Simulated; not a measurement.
# How settings change the result for (5,5) carbon nanotube bundle (80 atoms), part 2 of 2

One fixed geometry of (5,5) carbon nanotube bundle (80 atoms) is solved on a ladder of settings. A setting counts as converged where the r.m.s. difference of forces stays under 1 % of the r.m.s. force.

Kohn-Sham DFT, PBE+D3(BJ), PAW (set soft_2), plane waves.

So far. Step 3 (Cutoff 250 eV): Forces differ from the reference by 152 meV/Å r.m.s., 72 % of their size, far over a tolerance of 1 %; the energy by +541 meV/atom and the pressure by +8.6 GPa. The setting is coarser than the default on purpose. Step 4 (Own harder PAW set (820 eV)): Forces differ from the reference by 0.67 meV/Å r.m.s., 0.32 % of their size; the pressure by -0.036 GPa.

In doubt: Bader basins on short bonds can need a finer grid (step 2), which bears on Bader charges.

## Step 5: Γ point alone

Γ alone is the cheapest sampling; it is sound only if the cell is large enough.

This step: Kohn-Sham DFT, PBE+D3(BJ), PAW (set soft_2), plane waves.

Contents of input.yaml:

```yaml
crystal:
  lattice:
    - [10.08135, 0.0, 0.0]
    - [-5.04067, 8.7307, 0.0]
    - [0.0, 0.0, 9.72051]
  atoms:
    [... the 80 atom lines of step 2 ...]
kpoints:
  mp_grid: { grid: [1, 1, 1] }
hamiltonian:
  xc: pbe
  dispersion: d3bj
scf:
  occupations: { method: fermi_dirac, width: 0.05 }
output:
  forces: true
  stress: true
  populations: true
  dos:
    method: { smearing: { sigma: 0.1 } }
    de: 0.1
    projected: { site_lists: { C: [C] } }
  eigenvalues: true
```

On the command line:

```
dft run input.yaml --threads 4 --pin off --max-ram 8192MiB --backend cpu --events-out ev --progress --plain --runs-dir out
```

Numbers of over 12 decimals in the logs are rounded to 6 here.

The program printed:

```text
[...]
Crystal: 80 atoms, lattice volume = 855.572 Å³
Basis set: ecut = 420 eV, 16749 PW (Γ), exchange–correlation on 144×144×144 points (8 copies of the dense FFT grid, shifted against one another)
Bands: 240, of which v1, the nominal top of the filled ones, is band 160 counted from 1 (159 counted from 0)
Symmetry: 32 space group operations
[...]
k-points: 1
[...]
SCF iter   1: F=—  HF=-20070.468825 eV  |F-HF|=—  |Δ(HF+E_count)|=         —  Δρ=5.57e-3  dr2=2.18e-1  ethr=1.77e-3  ⟨swp⟩=12.0  Hψ=1352  notcnv=0  defer=37
[...]
SCF iter   8: F=-20070.515716 eV  HF=-20070.515716 eV  |F-HF|=2.25e-8  |Δ(HF+E_count)|=   2.00e-7  Δρ=1.62e-6  dr2=3.73e-8  ethr=3.13e-11  ⟨swp⟩=18.0  Hψ=1859  notcnv=0
SCF 1 converged in 8 iterations: F = -20070.515716 eV  dr2 = 3.73e-8
[...]
SCF converged after 8 iterations
Free energy (F): -20070.515716 eV
[...]
Internal energy: -20070.515713 eV  (E = F + TS)
E sigma→0 (E₀):  -20070.515715 eV
Entropy (-TS):   -0.000003 eV (-0.000 meV/atom)
Fermi energy:    5.202621 eV
[...]
--- Forces (eV/Å), atoms counted from 1 ---
  atom   1  C      0.39405794     0.56182259    -0.00000000
  atom   2  C      0.46779809    -0.24884776     0.00000000
  atom   3  C     -0.00428208     0.49979173    -0.00000000
  atom   4  C      0.54946121     0.15415111     0.00000000
  atom   5  C     -0.35030950     0.42138288    -0.00000000
  atom   6  C      0.35030974     0.42138268    -0.00000000
  atom   7  C     -0.54946112     0.15415142     0.00000000
  atom   8  C      0.00428237     0.49979173     0.00000000
  atom   9  C     -0.46779823    -0.24884749     0.00000000
  atom  10  C     -0.39405762     0.56182281     0.00000000
  atom  11  C     -0.39405794    -0.56182259    -0.00000000
  atom  12  C     -0.46779809     0.24884776    -0.00000000
  atom  13  C      0.00428208    -0.49979173     0.00000000
  atom  14  C     -0.54946121    -0.15415111     0.00000000
[...]
atom  79  C      0.46779823     0.24884749     0.00000000
  atom  80  C      0.39405762    -0.56182281    -0.00000000
  max |Σ_I F_I| component: 2.39e-15 eV/Å
--- Stress (GPa, compression-positive) ---
        9.064701       0.000000      -0.000000
        0.000000      10.566098       0.000000
        0.000000      -0.000000      13.143707
  P = ⅓ Tr σ = 10.9248 GPa (109.248 kbar)
--- Band table (eV) ---
[...]
--- Löwdin populations: 80 sites ---
  site symbol       q [e]
     0      C      3.9611
     1      C      3.9582
     2      C      3.9639
[...]
79      C      3.9611
  spilling = 0.009933 (of n_electrons = 320.000000)
```

Wall time 6 s (4 threads of Arm Neoverse V2, shared host); peak memory 0.9 GiB.

Forces differ from the reference by 275 meV/Å r.m.s., 131 % of their size, far over a tolerance of 1 %; the energy by -3.1 meV/atom and the pressure by -0.10 GPa. The setting is coarser than the default on purpose.

## Step 6: Dispersion D3(BJ)+ATM

The three-body term is added to the pairwise D3(BJ) of the reference. Such a term doesn't depend on the density, so the levels stay.

This step: Kohn-Sham DFT, PBE+D3(BJ) with three-body term, PAW (set soft_2), plane waves.

input.yaml, the sections that differ from step 5:

```yaml
kpoints:
  mp_grid: { grid: [2, 2, 2] }
hamiltonian:
  xc: pbe
  dispersion: d3bjatm
output:
  forces: true
  stress: true
  populations: true
  dos:
    method: { smearing: { sigma: 0.08 } }
    de: 0.1
    projected: { site_lists: { C: [C] } }
  eigenvalues: true
# crystal, scf: as in step 5
```

The program printed:

```text
[...]
Crystal: 80 atoms, lattice volume = 855.572 Å³
Basis set: ecut = 420 eV, 16749 PW (Γ), exchange–correlation on 144×144×144 points (8 copies of the dense FFT grid, shifted against one another)
Bands: 240, of which v1, the nominal top of the filled ones, is band 160 counted from 1 (159 counted from 0)
Symmetry: 32 space group operations
[...]
k-points: 6 of 8
[...]
SCF iter   1: F=—  HF=-20069.722562 eV  |F-HF|=—  |Δ(HF+E_count)|=         —  Δρ=4.89e-3  dr2=1.60e-1  ethr=1.77e-3  ⟨swp⟩=10.0  Hψ=7957  notcnv=0  defer=237
[...]
SCF iter   7: F=—  HF=-20069.788347 eV  |F-HF|=—  |Δ(HF+E_count)|=   8.18e-5  Δρ=6.99e-6  dr2=5.48e-7  ethr=3.23e-9  ⟨swp⟩=2.0  Hψ=1917  notcnv=0  defer=326
SCF iter   8: F=-20069.788347 eV  HF=-20069.788347 eV  |F-HF|=4.81e-8  |Δ(HF+E_count)|=   2.25e-7  Δρ=3.06e-6  dr2=9.47e-8  ethr=3.13e-11  ⟨swp⟩=21.7  Hψ=10880  notcnv=0
SCF 1 converged in 8 iterations: F = -20069.788347 eV  dr2 = 9.47e-8
[...]
SCF converged after 8 iterations
Free energy (F): -20069.788347 eV
[...]
Internal energy: -20069.788340 eV  (E = F + TS)
E sigma→0 (E₀):  -20069.788344 eV
Entropy (-TS):   -0.000007 eV (-0.000 meV/atom)
Fermi energy:    5.220905 eV
[...]
Σ components = -20069.788347   (vs F -20069.788347, Δ=0.00e0)
--- Forces (eV/Å), atoms counted from 1 ---
  atom   1  C      0.37291507     0.02333351     0.00000000
  atom   2  C      0.26593026     0.16924149    -0.00000000
  atom   3  C      0.30739555     0.20555533    -0.00000000
  atom   4  C      0.11833492     0.37621359     0.00000000
[...]
atom  80  C      0.37291506    -0.02333372     0.00000000
  max |Σ_I F_I| component: 3.33e-16 eV/Å
--- Stress (GPa, compression-positive) ---
        8.415439       0.000000      -0.000000
        0.000000       8.548289       0.000000
        0.000000       0.000000      16.302969
  P = ⅓ Tr σ = 11.0889 GPa (110.889 kbar)
--- Band table (eV; the first three rows and the last of 6) ---
[...]
--- Löwdin populations: 80 sites ---
  site symbol       q [e]
     0      C      3.9610
     1      C      3.9593
     2      C      3.9608
[...]
79      C      3.9610
  spilling = 0.009947 (of n_electrons = 320.000000)
```

The job ended after 38 s (4 threads; peak memory 4.2 GiB; 2.5 min of CPU time).

Forces differ from the reference by 2.0 meV/Å r.m.s., 0.96 % of their size; the pressure by +0.060 GPa.

## Step 7: Cutoff 500 eV

The basis is enlarged, to see how much basis error the reference still holds. It goes from 420 to 500 eV.

This step: Kohn-Sham DFT, PBE+D3(BJ), PAW (set soft_2), plane waves.

input.yaml, the sections that differ from step 6:

```yaml
hamiltonian:
  xc: pbe
  dispersion: d3bj
output:
  forces: true
  stress: true
  populations: intrinsic
  dos:
    method: { smearing: { sigma: 0.1 } }
    de: 0.1
    projected: { site_lists: { C: [C] } }
  eigenvalues: true
basis:
  ecutwfc: "500 eV"
# crystal, kpoints, scf: as in step 6
```

The program printed:

```text
[...]
Crystal: 80 atoms, lattice volume = 855.572 Å³
Basis set: ecut = 500 eV, 21731 PW (Γ), exchange–correlation on 150×150×144 points (8 copies of the dense FFT grid, shifted against one another)
Bands: 240, of which v1, the nominal top of the filled ones, is band 160 counted from 1 (159 counted from 0)
Symmetry: 32 space group operations
[...]
k-points: 6 of 8
[...]
SCF iter   1: F=—  HF=-20070.417620 eV  |F-HF|=—  |Δ(HF+E_count)|=         —  Δρ=4.91e-3  dr2=1.60e-1  ethr=1.77e-3  ⟨swp⟩=10.0  Hψ=7957  notcnv=0  defer=237
[...]
SCF iter   8: F=—  HF=-20070.483450 eV  |F-HF|=—  |Δ(HF+E_count)|=   2.41e-7  Δρ=3.15e-6  dr2=1.03e-7  ethr=3.13e-11  ⟨swp⟩=21.5  Hψ=10941  notcnv=0
SCF iter   9: F=-20070.483450 eV  HF=-20070.483450 eV  |F-HF|=2.12e-9  |Δ(HF+E_count)|=   1.06e-8  Δρ=5.85e-7  dr2=2.36e-9  ethr=3.13e-11  ⟨swp⟩=4.0  Hψ=3822  notcnv=0
SCF 1 converged in 9 iterations: F = -20070.483450 eV  dr2 = 2.36e-9
[...]
SCF converged after 9 iterations
Free energy (F): -20070.483450 eV
[...]
Internal energy: -20070.483443 eV  (E = F + TS)
E sigma→0 (E₀):  -20070.483447 eV
Entropy (-TS):   -0.000007 eV (-0.000 meV/atom)
Fermi energy:    5.220678 eV
[...]
Σ components = -20070.483450   (vs F -20070.483450, Δ=0.00e0)
--- Forces (eV/Å), atoms counted from 1 ---
  atom   1  C      0.37663793     0.02425992    -0.00000000
  atom   2  C      0.26943963     0.17102983     0.00000000
  atom   3  C      0.30985958     0.20810934    -0.00000000
  atom   4  C      0.11999863     0.37911563    -0.00000000
[...]
atom  80  C      0.37663792    -0.02426014     0.00000000
  max |Σ_I F_I| component: 8.33e-16 eV/Å
--- Stress (GPa, compression-positive) ---
        8.328792       0.000000      -0.000000
        0.000000       8.460361       0.000000
       -0.000000       0.000000      16.324116
  P = ⅓ Tr σ = 11.0378 GPa (110.378 kbar)
--- Band table (eV; the first three rows and the last of 6) ---
[...]
--- intrinsic populations: 80 sites ---
  site symbol       q [e]
     0      C      4.0006
     1      C      3.9994
     2      C      4.0004
[...]
79      C      4.0006
  spilling = -0.000000 (of n_electrons = 320.000000)
```

It took 49 s on 4 threads; peak memory 5.3 GiB; 3.2 min of CPU time.

Forces differ from the reference by 0.16 meV/Å r.m.s., 0.078 % of their size, well within a tolerance of 1 %; the energy by -2.7 meV/atom.

## Step 8: Cost against change

Differences are against the plane-wave reference (Kohn-Sham DFT, PBE+D3(BJ), PAW (set soft_2), plane waves), whose r.m.s. force component is 0.210 eV/Å. Energies are set beside the reference only for runs with its functional, potentials and electron count. The program adds a Pulay correction for the finite basis to its stress, so pressure follows the cutoff otherwise than in a code without one. Times are for 4 threads of Arm Neoverse V2, shared host. The reference's time includes Bader charges and grids, which some other runs skip.

```tsv
run	Δ force, r.m.s. (meV/Å)	share of r.m.s. force (%)	Δ energy (meV/atom)	Δ pressure (GPa)	cycles	time	host memory (GiB)
reference	-	-	-	-	8	4.9 min	4.2
cutoff 250 eV	152	72.3	541	8.64	9	19 s	2.3
own harder PAW set (820 eV)	0.673	0.321	-	-0.0362	10	96 s	5.8
Γ point alone	275	131	-3.07	-0.103	8	6 s	0.90
dispersion D3(BJ)+ATM	2.01	0.957	-	0.0605	8	38 s	4.2
cutoff 500 eV	0.163	0.0779	-2.67	0.0094	9	49 s	5.3
```

## Step 9: What the reference run shows

With the settings judged, the reference run is read for its physics.

Length of the force by element:

```tsv
element	coordination	atoms	mean length of the force (eV/Å)	spread	least	most
C	all	80	0.362	0.0275	0.319	0.398
```

The mean of these charges, 0.040 e, is only the charge that the projection spills.

Löwdin charges by element (they lack the spilled electrons, 0.040 e an atom on average):

```tsv
element	coordination	atoms	mean charge (e)	spread	least	most
C	all	80	0.0398	8.0e-4	0.039	0.0408
```

Bader charges by element:

```tsv
element	coordination	atoms	mean Bader charge (e)	spread	least	most
C	all	80	0	6.0e-4	-8.0e-4	9.0e-4
```

States in the cell by windows of 1 eV, zero at the Fermi level; the larger projections on atomic orbitals stand beside the total:

```tsv
from (eV)	to (eV)	total	C p	C s
-18	-17	14.3	5.4	8.7
-17	-16	10.1	4.3	5.7
-16	-15	17.2	8.0	8.9
-15	-14	9.2	3.9	5.2
-14	-13	14.0	8.6	5.3
-13	-12	12.0	8.0	3.9
-12	-11	16.7	11.4	5.1
-11	-10	7.1	5.8	1.2
-10	-9	22.1	18.1	3.8
-9	-8	14.5	12.2	2.0
-8	-7	33.3	30.7	2.1
-7	-6	32.1	30.8	1.1
-6	-5	22.3	21.5	0.7
-5	-4	25.7	25.0	0.6
-4	-3	18.3	18.1	0.1
-3	-2	16.8	16.6	0.1
-2	-1	8.2	8.2	0.0
-1	0	3.4	3.4	0.0
0	1	3.9	3.8	0.0
1	2	14.1	13.3	0.3
2	3	16.8	15.5	0.4
3	4	10.8	7.6	0.3
4	5	15.4	10.1	0.8
```

Between -21 and -18 eV lie 23 more states.

The levels nearest the highest filled one (over half full), pooled over k-points and spins:

```tsv
level less the highest filled one (eV)	occupation
-0.184	2
-0.184	2
-0.152	2
-0.152	2
0	2
0	2
1.19	0
1.19	0
1.33	0
1.33	0
1.37	0
1.37	0
```

Valence density in the cb plane at fractional x = 0.368, with atoms of C within 0.2 Å of it. It is the smooth field of the valence electrons, not physical close to the nuclei.

Ten even steps from '0' (0.0 e/Å³) to '9' (2.0 e/Å³), each cell a mean:
```
012442001343100134310024421
011221001222100122210012211
000110000111000011100001100
000000000000000000000000000
000000000000000000000000000
000000000000000000000000000
000000000000000000000000000
000000000000000000000000000
000000000000000000000000000
000000000000000000000000000
000000000000000000000000000
000000000000000000000000000
000100000010000001000000000
001221001222100122100012210
124553212465312356421235542
568887667888766788875688886
998668999767999976799986689
974225896323699522379842248
962113895111488411259731126
973224896322588522369842247
997668999767999866799986689
679998668999866899976799997
236985223797422489632258963
014762101475200257410136631
```
Columns run along c (9.7 Å), rows up along b (10.1 Å). Atoms in or near the plane, at fractional coordinates: C at (0.13, 0.08), C at (0.01, 0.16), C at (0.01, 0.29), C at (0.38, 0.08), C at (0.26, 0.16), C at (0.26, 0.29), C at (0.63, 0.08), C at (0.51, 0.16), C at (0.51, 0.29), C at (0.88, 0.08), C at (0.76, 0.16), C at (0.76, 0.29).

Electrostatic potential energy in the cb plane at fractional x = 0.368, with atoms of C within 0.2 Å of it. With pseudopotentials it is smooth inside the atoms' cores, unlike the true potential.

Values in eV, 13 rows by 16 columns, each cell a mean:
```
  6   0  -4   4   6   0  -4   4   6   0  -4   4   6   0  -4   4
  8   7   6   7   8   7   6   7   8   7   6   7   8   7   6   7
  9   9   9   9   9   9   9   9   9   9   9   9   9   9   9   9
  9   9   9   9   9   9   9   9   9   9   9   9   9   9   9   9
  9   9   9   9   9   9   9   9   9   9   9   9   9   9   9   9
  9   9   9   9   9   9   9   9   9   9   9   9   9   9   9   9
  8   8   8   8   8   8   8   8   8   8   8   8   8   8   8   8
  5  -2 -10   3   5  -2 -10   3   5  -2 -10   3   5  -2 -10   3
-28 -24 -41 -19 -28 -24 -40 -20 -28 -24 -40 -20 -28 -24 -41 -19
-45  -7  -1 -25 -45  -7  -1 -25 -44  -7  -1 -25 -45  -7  -1 -25
-39  -4   1 -20 -38  -5   1 -20 -38  -5   1 -20 -38  -4   1 -20
-31 -29 -45 -23 -31 -29 -44 -23 -31 -29 -44 -23 -31 -29 -45 -22
  4 -13 -28  -1   3 -13 -27  -1   3 -14 -27  -1   4 -14 -28  -1
```
Columns run along c (9.7 Å; values clipped at the 3rd and 97th percentile), rows up along b (10.1 Å). Atoms in or near the plane, at fractional coordinates: C at (0.13, 0.08), C at (0.01, 0.16), C at (0.01, 0.29), C at (0.38, 0.08), C at (0.26, 0.16), C at (0.26, 0.29), C at (0.63, 0.08), C at (0.51, 0.16), C at (0.51, 0.29), C at (0.88, 0.08), C at (0.76, 0.16), C at (0.76, 0.29).

Löwdin charges run from +0.04 to +0.04 e, about a mean that is the spilled charge alone. Mean Bader charges: C +0.00 e.

## Step 10: Distances and neighbours

Bonds and neighbours are counted at the geometry of the runs.

Density 1.86 g/cm³, 10.69 Å³ an atom.

Pair distribution function in bins of 0.2 Å:

```tsv
r (Å)	total
1.40	6.30
1.60	0.00
1.80	0.00
2.00	0.00
2.20	0.00
2.40	4.34
2.60	0.00
2.80	1.63
3.00	0.00
3.20	0.00
3.40	0.14
3.60	1.56
3.80	0.97
4.00	0.95
4.20	1.24
4.40	0.78
4.60	1.17
4.80	0.72
5.00	1.93
5.20	0.31
5.40	0.35
5.60	1.73
5.80	0.62
6.00	0.84
6.20	1.32
6.40	1.46
6.60	1.15
6.80	1.13
```

Bonds by pair of elements; cutoffs follow the first minimum of g(r), held within bounds set by covalent radii, and pairs that aren't listed don't count as bonded:

```tsv
pair A-B	cutoff (Å)	bonds	mean length (Å)	spread (Å)	shortest (Å)	B about A	A about B
C-C	1.82	120	1.41	0	1.41	3	3
```

How many atoms have how many bonded neighbours:

```tsv
element	mean	3
C	3	80
```

Bond angles, per cent of each kind in bins of 5°:

```tsv
angle (°)	C-C-C
115–120	100.0
```

Bond angles (no mean is given where the spread exceeds 20°):

```tsv
angle	count	mean (°)	spread (°)
C-C-C	240	119	0.5
```

Rings of the network by King's shortest-path rule, up to 12 atoms, one path for each pair of neighbours; H, halogens, alkali and alkaline-earth atoms are left out, and the last column divides by all other atoms, bonded or not:

```tsv
ring size (atoms)	rings	per network atom
6	40	0.5
```

With the cutoffs above, all C atoms have 3 bonded neighbours. The C-C-C angle averages 119° with a spread of 0.5°. All rings counted have 6 atoms.

The surroundings of C4, which bears the longest force, nearest first, numbered as they follow in the input and with coordinates relative to it.

```tsv
atom	x	y	z	distance (Å)	bonds	Löwdin charge (e)	Fx	Fy	Fz (eV/Å)
C4	0.00	0.00	0.00	0.00	3	0.04	0.12	0.38	0.00
C3	0.57	-0.41	-1.22	1.41	3	0.04	0.31	0.21	0.00
C23	0.57	-0.41	1.22	1.41	3	0.04	0.31	0.21	0.00
C5	-1.34	0.44	0.00	1.41	3	0.04	0.10	0.33	0.00
C6	-2.04	0.44	1.22	2.42	3	0.04	-0.10	0.33	0.00
C66	-2.04	0.44	-1.22	2.42	3	0.04	-0.10	0.33	0.00
C2	1.42	-1.54	-1.22	2.42	3	0.04	0.27	0.17	0.00
C22	1.42	-1.54	1.22	2.42	3	0.04	0.27	0.17	0.00
C24	0.00	0.00	2.43	2.43	3	0.04	0.12	0.38	0.00
C64	0.00	0.00	-2.43	2.43	3	0.04	0.12	0.38	0.00
```

The column of bonds counts only the pairs C-C within 1.82 Å; other neighbours, such as metal atoms beside each other in a compound, aren't counted, and periodic images can show an atom twice.

## Step 11: What came out

| Property | Result |
| --- | --- |
| free energy per atom | -250.8784 eV/atom |
| density | 1.865 g/cm³ |
| pressure | 11.03 GPa |
| r.m.s. force component | 0.2098 eV/Å |
| wall time of the 6 DFT runs | 8.4 min |

Tightening the reference moves its forces by 0.078 % with a cutoff of 500 eV, within the tolerance. No finished run tests a denser k-mesh on its own, so convergence there is open. Of the other numerical variants, cutoff 250 eV (72 %) and Γ point alone (131 %) lie over 1 %. Among the changes of functional, dispersion, potentials or spin set against this reference, dispersion D3(BJ)+ATM moves the forces most, by 2.0 meV/Å r.m.s. (0.96 %).

No gap is quoted: a carbon tube of such indices can be metallic, and the k-points needn't hold the crossing of its bands. With the cutoffs above, all C atoms have 3 bonded neighbours.

Caveats: The geometry was minimised with a classical potential and isn't relaxed at this level: its force components are 0.21 eV/Å r.m.s. The stress is far from hydrostatic: its diagonal is 8.3, 8.5, 16.3 GPa, compression counted positive. The pressure of 11 GPa shows the cell to be compressed for this functional.

[Logs are printed without paths, hosts, clocks, repeated set-up lines and the standing remarks that a program may print on its own settings, such as how far it seeks lower states.]

[Hosts, paths, dates, database ids (printed as entryN), source tags and the programs' standing remarks are cut or masked in the printed files.]
